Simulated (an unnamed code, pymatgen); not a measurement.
# Powder pattern of BiIr₂Pb₂

Space group I4/mmm (no. 139), a = 4.5498 Å, c = 11.4324 Å.

```
site  atom    x    y       z
  2a    Bi    0    0       0
  4e    Pb  1/2  1/2  0.1258
  4d    Ir  1/2    0     1/4
```

A made-up structure: cell and coordinates come from a r2SCAN relaxation of a made-up starting structure.

Q: Which lines appear with neutrons of λ = 1.494 Å (absorption by Ir left out) between 0° and 70°, and how strong are they (lines of intensity 1 or more; no thermal factor)?

| 2θ (°) | d (Å) | I | hkl |
| --- | --- | --- | --- |
| 15.018 | 5.7162 | 19.2 | 002 |
| 20.356 | 4.2274 | 5.6 | 101 |
| 26.852 | 3.2172 | 2.8 | 110 |
| 29.630 | 2.9214 | 60.2 | 103 |
| 30.302 | 2.8581 | 3.5 | 004 |
| 30.905 | 2.8037 | 100.0 | 112 |
| 38.339 | 2.2749 | 90.7 | 200 |
| 40.926 | 2.1367 | 67.8 | 114 |
| 41.392 | 2.1137 | 11.1 | 202 |
| 42.894 | 2.0430 | 29.1 | 105 |
| 43.788 | 2.0033 | 2.7 | 211 |
| 46.163 | 1.9054 | 2.0 | 006 |
| 49.187 | 1.7949 | 48.4 | 213 |
| 49.629 | 1.7799 | 5.9 | 204 |
| 54.212 | 1.6394 | 39.0 | 116 |
| 55.340 | 1.6086 | 48.4 | 220 |
| 57.686 | 1.5485 | 6.4 | 222 |
| 58.151 | 1.5372 | 1.0 | 107 |
| 58.870 | 1.5200 | 34.4 | 215 |
| 61.513 | 1.4607 | 5.1 | 206 |
| 62.556 | 1.4388 | 1.3 | 310 |
| 63.030 | 1.4290 | 19.8 | 008 |
| 64.027 | 1.4091 | 16.0 | 303 |
| 64.400 | 1.4018 | 3.9 | 224 |
| 64.740 | 1.3953 | 56.5 | 312 |
| 69.776 | 1.3060 | 1.1 | 118 |

The strongest lines are 112 at 30.91°, 200 at 38.34° and 114 at 40.93°. These are simulated lines (pymatgen; kinematic powder neutron diffraction, constant wavelength, bound coherent scattering lengths of natural elements, Lorentz factor 1/(sin² θ cos θ), nuclear scattering alone).

Intensity goes as |F|² × multiplicity × Lorentz factor, with F = Σ b exp(−B s²) × Σ exp 2πi(hx + ky + lz) over the elements, s = sin θ/λ (b in fm):

| hkl | s (Å⁻¹) | Bi: b·T × phase sum | Pb: b·T × phase sum | Ir: b·T × phase sum | abs F | m | L | I |
| --- | --- | --- | --- | --- | --- | --- | --- | --- |
| 112 | 0.178 | 8.53 × (2.00) | 9.40 × (-0.04) | 10.60 × (4.00) | 59.1 | 8 | 14.6 | 100.0 |
| 002 | 0.087 | 8.53 × (2.00) | 9.40 × (-0.04) | 10.60 × (-4.00) | 25.7 | 2 | 59.1 | 19.2 |
| 204 | 0.281 | 8.53 × (2.00) | 9.40 × (-4.00) | 10.60 × (4.00) | 21.9 | 8 | 6.3 | 5.9 |

For 112, |F| is 61 % of what all atoms in phase would give; for 204 it is 23 %.

Wall times of the underlying runs (BiIr2Pb2), all on 4 threads of Intel Xeon 6975P-C (Granite Rapids), shared host:

| program | run | level | atoms | k-mesh | cutoff | wall time |
| --- | --- | --- | --- | --- | --- | --- |
| pymatgen | neutron powder pattern | – | – | – | – | 1.1 s |
| unnamed code | cell relaxation | r2SCAN | 5 | 8×8×8 | 500 eV | 48 s |

[Logs are printed without paths, hosts, clocks, repeated set-up lines and the standing remarks that a program may print on its own settings, such as how far it seeks lower states.]

[A formula made up here can match a known compound.]
